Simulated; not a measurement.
# Slab bands of Au(111)-(√3×√3)R30°-Pb surface alloy

Aim: the slab bands of Au(111)-(√3×√3)R30°-Pb surface alloy, with their weight on the outer layers.

Calculated with an electronic-structure code; plane-wave DFT, LDA, built-in PAW, in the first sound run; inputs show where later runs differ.

## Step 1: Starting point

The cell holds 15 atoms: 14 Au and 1 Pb. Cell: a = 4.997 Å, b = 4.997 Å, c = 28.022 Å, α = 90.0°, β = 90.0°, γ = 60.0°. Vacuum lies along c.

## Step 2: Relaxation

The structure is relaxed first, because levels and dipoles at a surface follow the positions of the outer atoms.

Input file input.yaml:

```yaml
crystal:
  lattice:
    - [4.9969590753, 0.0, 0.0]
    - [2.4984795376, 4.3274935009, 0.0]
    - [0.0, 0.0, 28.0223563932]
  atoms:
    - { symbol: Au, position: [0.0, 0.33333333, 0.3211721339] }
    - { symbol: Au, position: [0.33333333, 0.66666667, 0.3211721339] }
    - { symbol: Au, position: [0.66666667, 0.0, 0.3211721339] }
    - { symbol: Au, position: [0.0, 0.0, 0.4052331981] }
    - { symbol: Au, position: [0.33333333, 0.33333333, 0.4052331981] }
    - { symbol: Au, position: [0.66666667, 0.66666667, 0.4052331981] }
    - { symbol: Au, position: [0.0, 0.66666667, 0.4892942622] }
    - { symbol: Au, position: [0.33333333, 0.0, 0.4892942622] }
    - { symbol: Au, position: [0.66666667, 0.33333333, 0.4892942622] }
    - { symbol: Au, position: [0.0, 0.33333333, 0.5733553263] }
    - { symbol: Au, position: [0.33333333, 0.66666667, 0.5733553263] }
    - { symbol: Au, position: [0.66666667, 0.0, 0.5733553263] }
    - { symbol: Au, position: [0.0, 0.0, 0.6574163905] }
    - { symbol: Au, position: [0.33333333, 0.33333333, 0.6574163905] }
    - { symbol: Pb, position: [0.66666667, 0.66666667, 0.6788278661] }
kpoints:
  mp_grid: { grid: [12, 12, 1] }
hamiltonian:
  xc: lda
scf:
  occupations: { method: fermi_dirac, width: 0.1 }
  convergence: { dr2_threshold: 1.0e-08 }
efield:
  axis: 3
  dipole_correction: true
  ramp_position: 0.97
  ramp_width: 0.06
relax:
  f_tol: 0.01
  max_steps: 60
  constraints: [{ sites: [0, 1, 2, 3, 4, 5] }]
output:
  write_potential: true
  write_density: true
  volumetric_format: npy
```

On the command line:

```console
$ dft run input.yaml --threads 4 --pin off --max-ram 12288MiB --backend cpu --events-out ev --progress --plain --runs-dir out
```

Numbers of over 12 decimals in the logs are rounded to 6 here.

The log of the run:

```text
Engine: dft, x86_64-unknown-linux-gnu
Pseudopotentials: kind: paw
Pseudopotential: Au, paw, valence charge 19, recommended cutoff 420 eV (normal), Au.paw
Pseudopotential: Pb, paw, valence charge 14, recommended cutoff 420 eV (normal), Pb.paw
Functional definition: SPW92
  exchange = slater_x
  correlation = pw_c
Crystal: 15 atoms, lattice volume = 605.964 Å³
Basis set: ecut = 420 eV, 11883 PW (Γ)
Bands: 168, of which v1, the nominal top of the filled ones, is band 140 counted from 1 (139 counted from 0)
Symmetry: 6 space group operations
Space group: P31m (ITA 157), of the structure as read, at distance tolerance 8.5e-5 Å
k-points: 19 of 144 (time reversal used)
Non-local potential: Au, projectors of the file, l = 0: 3, l = 1: 2, l = 2: 2, l = 3: 1
Non-local potential: Pb, projectors of the file, l = 0: 2, l = 1: 2, l = 2: 2, l = 3: 2
PAW form: soft (Blöchl's): semilocal exchange-correlation on the pseudo side does not see the compensation charge
PAW frozen core: Au, regenerated for the run's functional, and the local potential with it (the file was generated under x = pbe(κ = 0.804, μ = 0.219515), c = pbe(β = 0.066725))
PAW frozen core: Pb, regenerated for the run's functional, and the local potential with it (the file was generated under x = pbe(κ = 0.804, μ = 0.219515), c = pbe(β = 0.066725))
PAW one-centre angular grid: Au, 590 points (default); XC on 64 Gauss nodes
PAW one-centre angular grid: Pb, 590 points (default); XC on 64 Gauss nodes
Initial density: superposition of atomic densities (neutral atoms: chi_scale 0, normalization atom), corrected by the library's trained network
Initial wavefunctions: pseudopotential atomic-orbital guess
Functional: x = slater, c = lda
SCF iter   1: F=—  HF=-191709.358673 eV  |F-HF|=—  |Δ(HF+E_count)|=         —  Δρ=6.26e-3  dr2=1.55e0  ethr=1.77e-3  p=0.088 e·Å  D=2.62e-2 V/Å  ΔV_dip=-0.73 eV  dr2_dipole=1.05e-2  V_vac-E_F(+/−)=4.30/5.03 eV  ⟨swp⟩=7.6  Hψ=13188  notcnv=0  defer=201
efield: sawtooth ramp at fractional position 0.9700 (set: `efield.ramp_position`, or a place that a band, a saddle search or an elastic batch's reference lends), width 0.0600; the density the first Hamiltonian is built on has a dipole p = 0.088 e·Å; the dipole correction subtracts the counter field D = 2.62e-2 V/Å, which shifts the + side's vacuum level by -0.73 eV against the − side's; the planar-averaged density in the ramp window peaks in size at 1.4e-5 e/Å³
preconditioner: auto → LDOS  [metal: Δε(μ)=0.034 eV  Ē_g=9.604 eV  σ=0.100 eV  W_gap=0.08  n_scr=122 (ndim 8)  ℏωp=19.6 eV  f_vac=0.531  D(μ)=5.13/eV (n_scr^D=10)  β→1.0]
SCF iter   2: F=—  HF=-191709.300194 eV  |F-HF|=—  |Δ(HF+E_count)|=   5.85e-2  Δρ=4.05e-3  dr2=1.40e-1  ethr=5.53e-4  p=0.150 e·Å  D=4.46e-2 V/Å  ΔV_dip=-1.25 eV  dr2_dipole=7.28e-4  V_vac-E_F(+/−)=4.40/5.65 eV  ⟨swp⟩=2.2  Hψ=4857  notcnv=0  defer=297
SCF iter   3: F=—  HF=-191709.274223 eV  |F-HF|=—  |Δ(HF+E_count)|=   2.60e-2  Δρ=1.46e-3  dr2=2.35e-2  ethr=5.01e-5  p=0.134 e·Å  D=4.00e-2 V/Å  ΔV_dip=-1.12 eV  dr2_dipole=7.67e-4  V_vac-E_F(+/−)=4.37/5.49 eV  ⟨swp⟩=2.3  Hψ=5185  notcnv=0  defer=297
SCF iter   4: F=—  HF=-191709.269499 eV  |F-HF|=—  |Δ(HF+E_count)|=   4.72e-3  Δρ=2.14e-4  dr2=6.33e-4  ethr=8.41e-6  p=0.141 e·Å  D=4.22e-2 V/Å  ΔV_dip=-1.18 eV  dr2_dipole=1.37e-5  V_vac-E_F(+/−)=4.37/5.56 eV  ⟨swp⟩=2.1  Hψ=4732  notcnv=0  defer=297
SCF iter   5: F=—  HF=-191709.269372 eV  |F-HF|=—  |Δ(HF+E_count)|=   1.27e-4  Δρ=4.78e-5  dr2=4.15e-5  ethr=2.26e-7  p=0.142 e·Å  D=4.24e-2 V/Å  ΔV_dip=-1.19 eV  dr2_dipole=9.23e-6  V_vac-E_F(+/−)=4.37/5.56 eV  ⟨swp⟩=3.4  Hψ=6332  notcnv=0  defer=291
SCF iter   6: F=—  HF=-191709.269398 eV  |F-HF|=—  |Δ(HF+E_count)|=   2.57e-5  Δρ=2.24e-5  dr2=4.34e-6  ethr=1.48e-8  p=0.143 e·Å  D=4.26e-2 V/Å  ΔV_dip=-1.19 eV  dr2_dipole=7.62e-7  V_vac-E_F(+/−)=4.37/5.57 eV  ⟨swp⟩=2.1  Hψ=4384  notcnv=0  defer=291
SCF iter   7: F=—  HF=-191709.269608 eV  |F-HF|=—  |Δ(HF+E_count)|=   2.11e-4  Δρ=5.82e-6  dr2=2.57e-7  ethr=1.55e-9  p=0.143 e·Å  D=4.26e-2 V/Å  ΔV_dip=-1.19 eV  dr2_dipole=1.49e-9  V_vac-E_F(+/−)=4.37/5.57 eV  ⟨swp⟩=2.6  Hψ=5688  notcnv=0  defer=281
SCF iter   8: F=—  HF=-191709.269608 eV  |F-HF|=—  |Δ(HF+E_count)|=   1.59e-7  Δρ=2.63e-6  dr2=4.65e-8  ethr=9.20e-11  p=0.143 e·Å  D=4.27e-2 V/Å  ΔV_dip=-1.20 eV  dr2_dipole=3.57e-10  V_vac-E_F(+/−)=4.37/5.57 eV  ⟨swp⟩=2.5  Hψ=6365  notcnv=0  defer=281
SCF iter   9: F=-191709.269608 eV  HF=-191709.269608 eV  |F-HF|=5.97e-9  |Δ(HF+E_count)|=   2.88e-8  Δρ=5.59e-7  dr2=2.98e-9  ethr=3.57e-12  p=0.143 e·Å  D=4.27e-2 V/Å  ΔV_dip=-1.20 eV  dr2_dipole=3.20e-11  V_vac-E_F(+/−)=4.37/5.57 eV  ⟨swp⟩=10.4  Hψ=22541  notcnv=0
SCF 1 converged in 9 iterations: F = -191709.269608 eV  dr2 = 2.98e-9
  greatest PAW one-centre occupation: 1.003 electrons in one spin orbital (limit 2), on the Au atom at site 8 (counted from 0), in its partial waves of l = 0
relax step   1: F+E_penalty+E_count = -191709.26960836 eV  Δ(F+E_penalty+E_count) = +0.000e0 eV  max|allowed force component| = 2.201e-1 eV/Å  Δτ_max = 0.0000 Å  (9 SCF iters, accepted)
Initial density: handed on by an earlier stage of this run
Initial wavefunctions: those handed on with the density
iter 1 solved again at ethr=8.42e-5 eV; its pass at ethr=3.10e-3 eV (dr2=2.36e-1 eV) is discarded
SCF iter   1: F=—  HF=-191709.402109 eV  |F-HF|=—  |Δ(HF+E_count)|=         —  Δρ=6.83e-3  dr2=2.37e-1  ethr=8.42e-5  p=0.143 e·Å  D=4.27e-2 V/Å  ΔV_dip=-1.20 eV  dr2_dipole=2.81e-5  V_vac-E_F(+/−)=4.34/5.54 eV  ⟨swp⟩=2.0  Hψ=13897  notcnv=0  defer=256
efield: sawtooth ramp at fractional position 0.9700 (set: `efield.ramp_position`, or a place that a band, a saddle search or an elastic batch's reference lends), width 0.0600; the density the first Hamiltonian is built on has a dipole p = 0.143 e·Å; the dipole correction subtracts the counter field D = 4.27e-2 V/Å, which shifts the + side's vacuum level by -1.20 eV against the − side's; the planar-averaged density in the ramp window peaks in size at 6.8e-6 e/Å³
preconditioner: auto → LDOS  [metal: Δε(μ)=0.029 eV  Ē_g=9.855 eV  σ=0.100 eV  W_gap=0.07  n_scr=122 (ndim 8)  ℏωp=19.6 eV  f_vac=0.537  D(μ)=4.97/eV (n_scr^D=10)  β→1.0]
SCF iter   2: F=—  HF=-191709.380204 eV  |F-HF|=—  |Δ(HF+E_count)|=   2.19e-2  Δρ=4.19e-3  dr2=2.77e-1  ethr=8.42e-5  p=0.136 e·Å  D=4.06e-2 V/Å  ΔV_dip=-1.14 eV  dr2_dipole=4.71e-2  V_vac-E_F(+/−)=4.43/5.57 eV  ⟨swp⟩=2.0  Hψ=5511  notcnv=0  defer=256
[...]
SCF iter   8: F=—  HF=-191709.327549 eV  |F-HF|=—  |Δ(HF+E_count)|=   1.78e-8  Δρ=1.13e-6  dr2=1.27e-8  ethr=3.57e-12  p=0.145 e·Å  D=4.32e-2 V/Å  ΔV_dip=-1.21 eV  dr2_dipole=1.58e-11  V_vac-E_F(+/−)=4.36/5.57 eV  ⟨swp⟩=10.8  Hψ=23159  notcnv=0
SCF iter   9: F=-191709.327549 eV  HF=-191709.327549 eV  |F-HF|=1.92e-9  |Δ(HF+E_count)|=   2.44e-9  Δρ=5.60e-7  dr2=2.69e-9  ethr=3.57e-12  p=0.145 e·Å  D=4.32e-2 V/Å  ΔV_dip=-1.21 eV  dr2_dipole=5.40e-11  V_vac-E_F(+/−)=4.36/5.57 eV  ⟨swp⟩=9.1  Hψ=19902  notcnv=0
SCF 3 converged in 9 iterations: F = -191709.327549 eV  dr2 = 2.69e-9
relax step   3: F+E_penalty+E_count = -191709.32754935 eV  Δ(F+E_penalty+E_count) = -3.420e-3 eV  max|allowed force component| = 1.392e-2 eV/Å  Δτ_max = 0.0352 Å  (9 SCF iters, accepted)
SCF iter   1: F=—  HF=-191709.327530 eV  |F-HF|=—  |Δ(HF+E_count)|=         —  Δρ=7.54e-5  dr2=4.55e-5  ethr=3.81e-7  p=0.145 e·Å  D=4.32e-2 V/Å  ΔV_dip=-1.21 eV  dr2_dipole=1.28e-5  V_vac-E_F(+/−)=4.35/5.57 eV  ⟨swp⟩=3.6  Hψ=7379  notcnv=0  defer=284
efield: sawtooth ramp at fractional position 0.9700 (set: `efield.ramp_position`, or a place that a band, a saddle search or an elastic batch's reference lends), width 0.0600; the density the first Hamiltonian is built on has a dipole p = 0.145 e·Å; the dipole correction subtracts the counter field D = 4.32e-2 V/Å, which shifts the + side's vacuum level by -1.21 eV against the − side's; the planar-averaged density in the ramp window peaks in size at 6.9e-6 e/Å³
preconditioner: auto → LDOS  [metal: Δε(μ)=0.058 eV  Ē_g=9.828 eV  σ=0.100 eV  W_gap=0.14  n_scr=122 (ndim 8)  ℏωp=19.6 eV  f_vac=0.536  D(μ)=4.95/eV (n_scr^D=10)  β→1.0]
SCF iter   2: F=—  HF=-191709.327541 eV  |F-HF|=—  |Δ(HF+E_count)|=   1.12e-5  Δρ=5.10e-5  dr2=4.44e-5  ethr=1.63e-8  p=0.146 e·Å  D=4.35e-2 V/Å  ΔV_dip=-1.22 eV  dr2_dipole=2.54e-7  V_vac-E_F(+/−)=4.35/5.57 eV  ⟨swp⟩=2.9  Hψ=5723  notcnv=0  defer=285
SCF iter   3: F=—  HF=-191709.327512 eV  |F-HF|=—  |Δ(HF+E_count)|=   2.92e-5  Δρ=1.54e-5  dr2=2.91e-6  ethr=1.59e-8  p=0.146 e·Å  D=4.35e-2 V/Å  ΔV_dip=-1.22 eV  dr2_dipole=1.61e-8  V_vac-E_F(+/−)=4.35/5.57 eV  ⟨swp⟩=2.2  Hψ=4610  notcnv=0  defer=285
SCF iter   4: F=—  HF=-191709.327665 eV  |F-HF|=—  |Δ(HF+E_count)|=   1.53e-4  Δρ=4.26e-6  dr2=2.39e-7  ethr=1.04e-9  p=0.146 e·Å  D=4.36e-2 V/Å  ΔV_dip=-1.22 eV  dr2_dipole=1.11e-9  V_vac-E_F(+/−)=4.35/5.57 eV  ⟨swp⟩=2.9  Hψ=6072  notcnv=0  defer=285
SCF iter   5: F=—  HF=-191709.327665 eV  |F-HF|=—  |Δ(HF+E_count)|=   4.06e-8  Δρ=1.11e-6  dr2=2.39e-8  ethr=8.53e-11  p=0.146 e·Å  D=4.36e-2 V/Å  ΔV_dip=-1.22 eV  dr2_dipole=2.35e-10  V_vac-E_F(+/−)=4.35/5.57 eV  ⟨swp⟩=2.2  Hψ=4622  notcnv=0  defer=285
SCF iter   6: F=-191709.327665 eV  HF=-191709.327665 eV  |F-HF|=3.46e-9  |Δ(HF+E_count)|=   1.98e-9  Δρ=6.26e-7  dr2=5.01e-9  ethr=3.57e-12  p=0.146 e·Å  D=4.36e-2 V/Å  ΔV_dip=-1.22 eV  dr2_dipole=2.68e-11  V_vac-E_F(+/−)=4.35/5.57 eV  ⟨swp⟩=10.4  Hψ=22298  notcnv=0
SCF 4 converged in 6 iterations: F = -191709.327665 eV  dr2 = 5.01e-9
relax step   4: F+E_penalty+E_count = -191709.32766482 eV  Δ(F+E_penalty+E_count) = -1.155e-4 eV  max|allowed force component| = 6.760e-3 eV/Å  Δτ_max = 0.0081 Å  (6 SCF iters, accepted)
NSCF: frozen V_eff on 19 k-points
the band table was solved once a step of the walk had ended and its energy, with any forces and stress, was formed, with the checks that follow a solve (14629 applications of the Hamiltonian). They found nothing against the state; the energy, forces and stress were not computed again (output.eigenvalues in the input reference)
WARN: The output density's exchange-correlation potential varies sharply where the density is thin. Do not read a vacuum level from v_tot or v_xc, or from such a field of the output density. On a cell that repeats whose density bears no net charge and no dipole along the vacuum's axis use v_es (v_loc + v_h of the components); under efield.dipole_correction with no amplitude use v_es + v_field, which holds any externa [...]
SCF converged after 6 iterations
Free energy (F): -191709.327665 eV
Harris-Foulkes:  -191709.327665 eV  (|F-HF|=3.46e-9)
Internal energy: -191709.167158 eV  (E = F + TS)
E sigma→0 (E₀):  -191709.247411 eV
Entropy (-TS):   -0.160507 eV (-10.700 meV/atom)
Fermi energy:    5.721812 eV
Dipole field:    D = 0.043615 V/Å  (p = 0.146057 e·Å, saw-weighted, corrected)
Work function:   Φ+ = 4.3453 eV   Φ− = 5.5675 eV
Levels:          The Fermi level and band energies are counted from a zero that moves with the ramp; work functions are not
--- Per-component energies (eV) ---
  E_band       = -6952.224823
  E_kinetic    = 8761.086338
  E_local      = -559877.078218  (includes V_loc(G=0)·N_el)
  E_nonlocal   = 1492.979551
  E_hartree    = 276062.547919
  E_xc         = -3390.252077
  E_vxc        = -3980.032316  (∫ρ·V_xc dr)
  E_paw        = -142032.462563  (= ΣΔE_a)
  E_vpaw       = -5479.336786  (= ΣTr[D̂ρ^β])
  E_aug_tail   = 0.018952  (compensation charges beyond the density's cutoff)
  E_efield     = 0.003185  (sawtooth field / dipole correction)
  E_vefield    = 5.055096  (∫n·V_field dr)
  E_ewald      = 227266.749422
  E_core_change = 7.240334  (= ΣΔE_core)
  E_smearing   = -0.160507  (= −TS)
  E_closure    = 0.000000  (closes the sum)
  Σ components = -191709.327665   (vs F -191709.327665, Δ=0.00e0)
--- Forces (eV/Å), atoms counted from 1 ---
  atom   1  Au     0.00770314    -0.01334223     0.13190796
  atom   2  Au    -0.01540628    -0.00000000     0.13190796
  atom   3  Au     0.00770314     0.01334223     0.13190796
  atom   4  Au     0.00000000    -0.00000000    -0.14776794
  atom   5  Au     0.00000000     0.00000000    -0.14776794
  atom   6  Au     0.00000000     0.00000000    -0.09945411
  atom   7  Au    -0.00068413    -0.00000000    -0.00225225
  atom   8  Au     0.00034206    -0.00059247    -0.00225225
  atom   9  Au     0.00034206     0.00059247    -0.00225225
  atom  10  Au     0.00033142    -0.00057404     0.00456399
  atom  11  Au    -0.00066284    -0.00000000     0.00456399
  atom  12  Au     0.00033142     0.00057404     0.00456399
  atom  13  Au    -0.00000000    -0.00000000    -0.00676039
  atom  14  Au    -0.00000000    -0.00000000    -0.00676039
  atom  15  Pb     0.00000000     0.00000000     0.00545780
  max |Σ_I F_I| component: 3.94e-4 eV/Å
--- Band table (eV; the first three rows and the last of 19) ---
  k-point 0: bands = [... 136 lower, 5.2052, 5.7785, 7.9472, 7.9472, 8.2298, 8.2298, 8.2367, 8.4354, ... 24 higher]
  k-point 1: bands = [... 136 lower, 5.3614, 5.8275, 7.1361, 7.4664, 7.6730, 8.0514, 8.2129, 8.3805, ... 24 higher]
  k-point 2: bands = [... 136 lower, 5.3320, 6.0752, 6.4502, 6.6866, 6.8351, 7.4752, 7.6620, 7.8558, ... 24 higher]
  k-point 18: bands = [... 136 lower, 3.8376, 3.9150, 3.9378, 3.9378, 5.0139, 5.4865, 5.4865, 6.6567, ... 24 higher]
--- Relaxed structure (4 steps of the walk, 4 accepted, 0 SCFs on fresh bases) ---
  F+E_penalty+E_count = -191709.32766482 eV   max|allowed force component| = 6.760e-3 eV/Å
  atoms:
    - { symbol: Au, position: [1.6666666935449825e-9, 0.333333, 0.3211721339] }
    - { symbol: Au, position: [0.333333, 0.666667, 0.3211721339] }
    - { symbol: Au, position: [0.666667, 1.666666673807684e-9, 0.3211721339] }
    - { symbol: Au, position: [0.0, 0.0, 0.405233] }
    - { symbol: Au, position: [0.333333, 0.333333, 0.405233] }
    - { symbol: Au, position: [0.666667, 0.666667, 0.405233] }
    - { symbol: Au, position: [0.00128509, 0.666667, 0.487378] }
    - { symbol: Au, position: [0.332048, 0.00128509, 0.487378] }
    - { symbol: Au, position: [0.666667, 0.332048, 0.487378] }
    - { symbol: Au, position: [-0.005943, 0.339276, 0.569934] }
    - { symbol: Au, position: [0.339276, 0.666667, 0.569934] }
    - { symbol: Au, position: [0.666667, -0.005943, 0.569934] }
    - { symbol: Au, position: [-7.176912277532596e-19, 1.4353824554921609e-18, 0.651427] }
    - { symbol: Au, position: [0.333333, 0.333333, 0.651427] }
    - { symbol: Pb, position: [0.666667, 0.666667, 0.674503] }
```

The job ended after 2.4 min (4 threads of Intel Xeon Platinum 8488C (Sapphire Rapids), shared host; peak memory 2.8 GiB; 9.6 min of CPU time).

Relaxation path:

| step | energy less that of the first step (eV) | largest force component (eV/Å) |
| --- | --- | --- |
| 1 | 0.0000 | 0.2201 |
| 2 | -0.0545 | 0.0777 |
| 3 | -0.0579 | 0.0139 |
| 4 | -0.0581 | 0.0068 |

Forces are held to the 6 operations that the run works with; a distortion that breaks them can't arise in this run.

The atoms that moved most (Å):

| atom | dx | dy | dz | length |
| --- | --- | --- | --- | --- |
| Au14 | 0.000 | 0.000 | -0.168 | 0.168 |
| Au13 | 0.000 | 0.000 | -0.168 | 0.168 |
| Pb15 | 0.000 | 0.000 | -0.121 | 0.121 |
| Au11 | 0.030 | 0.000 | -0.096 | 0.100 |
| Au12 | -0.015 | -0.026 | -0.096 | 0.100 |
| Au10 | -0.015 | 0.026 | -0.096 | 0.100 |
| Au7 | 0.006 | 0.000 | -0.054 | 0.054 |
| Au9 | -0.003 | -0.006 | -0.054 | 0.054 |

This step gave:

```yaml
energy_at_zero_smearing: -191709.2474 eV
work_function_upper_face: 4.345 eV
work_function_lower_face: 5.567 eV
dipole_along_the_normal: 0.1461 e·Å
step_between_the_vacuum_levels: -1.222 eV
```

The relaxation took 4 steps and lowered the energy by 0.058 eV; the largest force on the free atoms ends at 0.0068 eV/Å.

The work function of the upper face is 4.35 eV.

[end of part 1 of 3]

[Logs are printed without paths, hosts, clocks, repeated set-up lines and the standing remarks that a program may print on its own settings, such as how far it seeks lower states.]

[Hosts, paths, dates, database ids (printed as entryN), source tags and the programs' standing remarks are cut or masked in the printed files.]

[Maps of the electrostatic potential energy from the program leave out the sawtooth potential of an applied field or a dipole correction, so their vacuum need not be flat; planar profiles and work functions include it.]
